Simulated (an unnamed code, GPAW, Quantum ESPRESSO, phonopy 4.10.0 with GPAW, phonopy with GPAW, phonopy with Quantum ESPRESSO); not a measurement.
# RbSnH3 (Pm-3m): what a setting does to phonons from forces, part 2 of 2

Wanted: convergence of finite-displacement phonons of RbSnH3 (Pm-3m).

Quantum ESPRESSO 7.5; DFT PBE, scalar-relativistic, plane waves, JTH PAW pseudopotentials (first level; the others are named where they enter).

So far. Step 5 (Force constants by phonopy, Quantum ESPRESSO PBE (own …): The lowest optical mode at Γ is imaginary, 1121i cm⁻¹. Step 7 (Displaced cells, k mesh 3×3×3): The largest force components lie between 0.032 and 0.12 eV/Å. The forces don't sum to zero: up to 0.0081 eV/Å is left over, a ripple of the grid that the frequencies inherit.

The structure was built from a prototype and need not be the compound's stable phase.

## Step 8: Force constants by phonopy, k mesh 3×3×3

Level of this step: DFT PBE, scalar-relativistic, numerical atomic orbitals (dzp), GPAW PAW setups (phonopy 4.10.0 with GPAW).

Contents of phonons.py:

```python
import numpy as np
import phonopy

ph = phonopy.load('phonopy_disp.yaml', produce_fc=False, is_nac=False)
f = np.load('forces.npy')
ph.forces = f - f.mean(axis=1, keepdims=True)
ph.produce_force_constants()
ph.symmetrize_force_constants()
ph.run_qpoints([[0, 0, 0]])
print('THz', np.round(ph.qpoints.frequencies[0], 3))
ph.set_irreps([0, 0, 0], degeneracy_tolerance=0.05)
ph.show_irreps()
```

Started as:

```
> python phonons.py
```

What it wrote:

```text
THz [-45.461 -45.461 -45.461  -0.      0.      0.      2.386   2.386   2.386
  11.42   11.42   11.42   15.709  15.709  15.709]

-------------------------------
  Irreducible representations
-------------------------------
q-point: [0. 0. 0.]
Point group: m-3m
Point group at q-point: m-3m

Original rotation matrices:

     1         2         3         4         5         6
 --------  --------  --------  --------  --------  --------
  1  0  0  -1  0  0   0 -1  0   0  1  0  -1  0  0   1  0  0
  0  1  0   0 -1  0   1  0  0  -1  0  0   0 -1  0   0  1  0
  0  0  1   0  0 -1   0  0  1   0  0 -1   0  0  1   0  0 -1

     7         8         9        10        11        12
 --------  --------  --------  --------  --------  --------
[...]
13        14        15        16        17        18
 --------  --------  --------  --------  --------  --------
[...]
37        38        39        40        41        42
[...]
43        44        45        46        47        48
[...]
Transformation matrix:

 1.000  0.000  0.000
[...]
C2        sgd       C3        S6        C4        S4
[...]
C3        S6        C2        sgd       C3        S6
[...]
C4        S4        C3        S6        C4        S4
[...]
C3        S6        C2        sgd       C3        S6
 --------  --------  --------  --------  --------  --------
[...]
C2        sgd       C3        S6        C4        S4
 --------  --------  --------  --------  --------  --------
[...]
0  0 -1   0  0  1   0  0 -1   0  0  1   0  0 -1   0  0  1
  0 -1  0   0  1  0  -1  0  0   1  0  0   0  1  0   0 -1  0

Character table:

  1 ( -45.461): T1u
    ( 3,   0.0) ( 3, 180.0) ( 1,   0.0) ( 1, 180.0) ( 1, 180.0) ( 1,   0.0)
    ( 1,   0.0) ( 1, 180.0) ( 1, 180.0) ( 1,   0.0) ( 1, 180.0) ( 1,   0.0)
    ( 1, 180.0) ( 1,   0.0) ( 1, 180.0) ( 1,   0.0) ( 0,   0.0) ( 0,   0.0)
[...]
4 (  -0.000): T1u
[...]
7 (   2.386): T1u
[...]
10 (  11.420): T2u
[...]
13 (  15.709): T1u
[...]
( 0,   0.0) ( 0,   0.0) ( 1, 180.0) ( 1,   0.0) ( 0,   0.0) ( 0,   0.0)
    ( 1, 180.0) ( 1,   0.0) ( 0,   0.0) ( 0,   0.0) ( 1,   0.0) ( 1, 180.0)
```

The highest optical mode goes from 575 cm⁻¹ in the first run to 524 cm⁻¹ in the same cell.

## Step 9: The two compared: Quantum ESPRESSO PBE JTH PAW 40 (own cell) and GPAW PBE dzp, k 3x3x3

Both runs label their modes, so like is set beside like.

Numbers from this step:

```
root-mean-square difference : 215.6 cm⁻¹
largest difference          : 395.9 cm⁻¹
```

Optical modes, paired by symmetry label. Frequencies side by side, by row:

| q (reciprocal lattice) | mode | Quantum ESPRESSO PBE JTH PAW 40 (own cell) (cm⁻¹) | GPAW PBE dzp, k 3x3x3 (cm⁻¹) |
| --- | --- | --- | --- |
| 0 0 0 | 1 | -1121 | -1516 |
| 0 0 0 | 2 | -1121 | -1516 |
| 0 0 0 | 3 | -1121 | -1516 |
| 0 0 0 | 7 | 76 | 79.6 |
| 0 0 0 | 8 | 76 | 79.6 |
| 0 0 0 | 9 | 76 | 79.6 |
| 0 0 0 | 10 | 543.9 | 380.9 |
| 0 0 0 | 11 | 543.9 | 380.9 |
| 0 0 0 | 12 | 543.9 | 380.9 |
| 0 0 0 | 13 | 574.7 | 524 |
| 0 0 0 | 14 | 574.7 | 524 |
| 0 0 0 | 15 | 574.7 | 524 |

The largest difference on the solved modes is 395.9 cm⁻¹, 35 % of the first level's largest frequency in size, on a mode that goes from 1121i to 1516i cm⁻¹.

## Step 10: Displaced cells, k mesh 4×4×4

Contents of forces.py:

```python
import os
import numpy as np
from ase.io import read, write
from gpaw import GPAW, FermiDirac
from glob import glob
from ase.parallel import parprint, world

def calculator(label):
    return GPAW(mode='lcao', basis='dzp', h=0.14, xc='PBE', kpts={'size': (4, 4, 4), 'gamma': True},
                occupations=FermiDirac(0.1), convergence={'density': 1e-7}, maxiter=200, txt=label + '.txt')

forces = []
for name in sorted(glob('POSCAR-*')):
    atoms = read(name, format='vasp')
    atoms.calc = calculator(name.replace('POSCAR', 'disp'))
    forces.append(atoms.get_forces())
    parprint(name, 'energy', round(atoms.get_potential_energy(), 6), 'eV  largest force', round(float(abs(forces[-1]).max()), 5), 'eV/A', flush=True)
if world.rank == 0:
    np.save('forces.npy', np.array(forces))
```

Contents of POSCAR:

```
Rb Sn H 
 1.0000000000000000
     4.4334327000000027    0.0000000000000000    0.0000000000000000
     0.0000000000000000    4.4334327000000027    0.0000000000000000
     0.0000000000000000    0.0000000000000000    4.4334327000000027
 Rb  Sn  H  
   1   1   3
Direct
  0.0000000000000000  0.0000000000000000  0.0000000000000000
  0.5000000000000000  0.5000000000000000  0.5000000000000000
  0.5000000000000000  0.5000000000000000  0.0000000000000000
  0.5000000000000000  0.0000000000000000  0.5000000000000000
  0.0000000000000000  0.5000000000000000  0.5000000000000000
```

Contents of displace.py:

```python
import phonopy
from phonopy.interface.calculator import read_crystal_structure, write_supercells_with_displacements

cell, info = read_crystal_structure('POSCAR', interface_mode='vasp')
ph = phonopy.Phonopy(cell, supercell_matrix=[1, 1, 1], primitive_matrix='P')
ph.generate_displacements(distance=0.02)
write_supercells_with_displacements('vasp', ph.supercell, ph.supercells_with_displacements)
ph.save('phonopy_disp.yaml')
print(len(ph.supercells_with_displacements), 'displaced supercells of', len(ph.supercell), 'atoms')
```

Started as:

```
> python displace.py
> mpirun -n 2 gpaw python forces.py
```

What it wrote:

```text
POSCAR-001 energy -13.727356 eV  largest force 0.03176 eV/A
POSCAR-002 energy -13.727753 eV  largest force 0.1006 eV/A
```

The run was cut off at its time limit.

The time allotted to this level ran out, so this level gives no phonons.

## Step 11: Displaced cells, k mesh 6×6×6

forces.py: that of step 10 with these lines changed.

```diff
@@ -8,3 +8,3 @@
 def calculator(label):
-    return GPAW(mode='lcao', basis='dzp', h=0.14, xc='PBE', kpts={'size': (4, 4, 4), 'gamma': True},
+    return GPAW(mode='lcao', basis='dzp', h=0.14, xc='PBE', kpts={'size': (6, 6, 6), 'gamma': True},
                 occupations=FermiDirac(0.1), convergence={'density': 1e-7}, maxiter=200, txt=label + '.txt')
```

POSCAR is that of step 10.

displace.py is that of step 10.

What it wrote:

```text
POSCAR-001 energy -13.987862 eV  largest force 0.03097 eV/A
```

The run was cut off at its time limit.

The time allotted to this level ran out, so this level gives no phonons.

## Step 12: Displaced cells, k mesh 8×8×8

forces.py: that of step 11 with these lines changed.

```diff
@@ -8,3 +8,3 @@
 def calculator(label):
-    return GPAW(mode='lcao', basis='dzp', h=0.14, xc='PBE', kpts={'size': (6, 6, 6), 'gamma': True},
+    return GPAW(mode='lcao', basis='dzp', h=0.14, xc='PBE', kpts={'size': (8, 8, 8), 'gamma': True},
                 occupations=FermiDirac(0.1), convergence={'density': 1e-7}, maxiter=200, txt=label + '.txt')
```

POSCAR is that of step 11.

displace.py is that of step 11.

What it wrote:

```text

```

The run was cut off at its time limit.

The time allotted to this level ran out, so this level gives no phonons.

## Step 13: The ladder

Results are set side by side.

Optical modes at the zone centre, no LO-TO term. Levels:

| level | volume (Å³/atom) | highest (cm⁻¹) | median (cm⁻¹) | lowest optical (cm⁻¹) | imaginary modes |
| --- | --- | --- | --- | --- | --- |
| Quantum ESPRESSO PBE JTH PAW 40 (own cell) | 17.43 | 574.7 | 310 | -1120 | 3 |
| GPAW PBE dzp, k 3x3x3 | 17.43 | 524 | 230.3 | -1516 | 3 |

The highest mode spans 524.0 to 574.7 cm⁻¹ over the rows.

## Step 14: Outcome

| Quantity | Value |
| --- | --- |
| space group after relaxation | Pm-3m |
| highest and lowest optical mode, Quantum ESPRESSO PBE JTH PAW 40 (own cell) | 575 and -1120 cm⁻¹ |
| highest and lowest optical mode, GPAW PBE dzp, k 3x3x3 | 524 and -1516 cm⁻¹ |
| highest optical zone-centre mode (no LO-TO term) (first level) | 574.7 cm⁻¹ |

No other member stays within 6 cm⁻¹ of the first run. With Quantum ESPRESSO PBE the optical modes of RbSnH3 at the zone centre run from 1121i to 575 cm⁻¹, so the structure is a saddle point at this level. Every level has imaginary modes at the zone centre, so this structure is a saddle point. All members share one cell. These are harmonic frequencies at zero temperature: anharmonic shifts and linewidths and thermal expansion are left out. In a metal the frequencies hang on the k mesh and the smearing, most of all near Kohn anomalies. The structure is a hypothetical one, built on a prototype. The electrons are smeared by 0.1 eV in the forces, which acts like an electron temperature; in a metal or semimetal, modes can move by several per cent with it and with the k mesh.

[Host names and launcher messages were left out of these logs when they were recorded.]

[Logs are printed without paths, hosts, clocks, repeated set-up lines and the standing remarks that a program may print on its own settings, such as how far it seeks lower states.]

[Hosts, paths, dates, database ids (printed as entryN), source tags and the programs' standing remarks are cut or masked in the printed files.]
